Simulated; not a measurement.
Entries from a set of simulations; values are calculated unless marked as measured.

**Structural relaxation of twisted Ti2CO2 MXene bilayer, 38.21° (70 atoms)**

The cell holds 70 atoms: 14 C, 28 Ti and 28 O. Cell: a = 8.017 Å, b = 8.017 Å, c = 23.800 Å, α = 90.0°, β = 90.0°, γ = 120.0°. It derives from Ti2CO2 (Ti2CO2 MXene). Ti2CO2 MXene (a = 3.03 A) under Ti2CO2 MXene (a = 3.03 A), bilayer, commensurate cell of 7 unit cells a layer, twist 38.21 deg; facing atoms 2.92 A apart; 12 A of vacuum; flat layers, displaced by a Gaussian of 0.01 A; then relaxed. Regions: layer 1, 35 atoms (7 C, 14 Ti and 14 O); layer 2, 35 atoms (7 C, 14 Ti and 14 O). Vacuum lies along c.

| Quantity | Value |
| --- | --- |
| method | Kohn-Sham DFT, RPBE+D3(BJ), PAW (set soft_2), plane waves |
| program | unnamed code |
| settings of one run | cutoff 420 eV, 3×3×1 k-mesh, Gaussian occupations, smearing width 0.025 eV, threads 4, repeats 1×1×1 |
| cost | 3 runs, 21 min in all on 4 threads of Arm Neoverse V1, shared host (the runs of this entry) |
| notes | The highest filled and lowest empty levels differ by 0.643 eV (on the run’s k-points); a semilocal functional tends to put such gaps too low. The main run has no spin polarisation, so moments on Ti can’t form in it, and no Hubbard term. |
| energy change in the relaxation | -31.66 meV/atom |
| r.m.s. displacement | 0.328 Å |
| largest displacement | 0.416 Å |
| free energy per atom | -1282.2036 eV/atom |
| r.m.s. force component | 0.00357 eV/Å |
| spacing of highest filled and lowest empty level | 0.6431 eV |
| potential in mid-vacuum, over the Fermi level | 5.813 eV |
| wall time of the 3 DFT runs | 21 min |

Relaxation lowers the energy by 31.7 meV/atom and moves atoms by 0.33 Å r.m.s.; the r.m.s. force component goes from 0.56 to 0.0036 eV/Å. By the final cutoffs no bond was broken or made. First to last step the energy falls by 2.216 eV; the largest move, 0.42 Å, is that of Ti52, with 4 other atoms within 2 % of it.

[Hosts, paths, dates, database ids (printed as entryN), source tags and the programs' standing remarks are cut or masked in the printed files.]
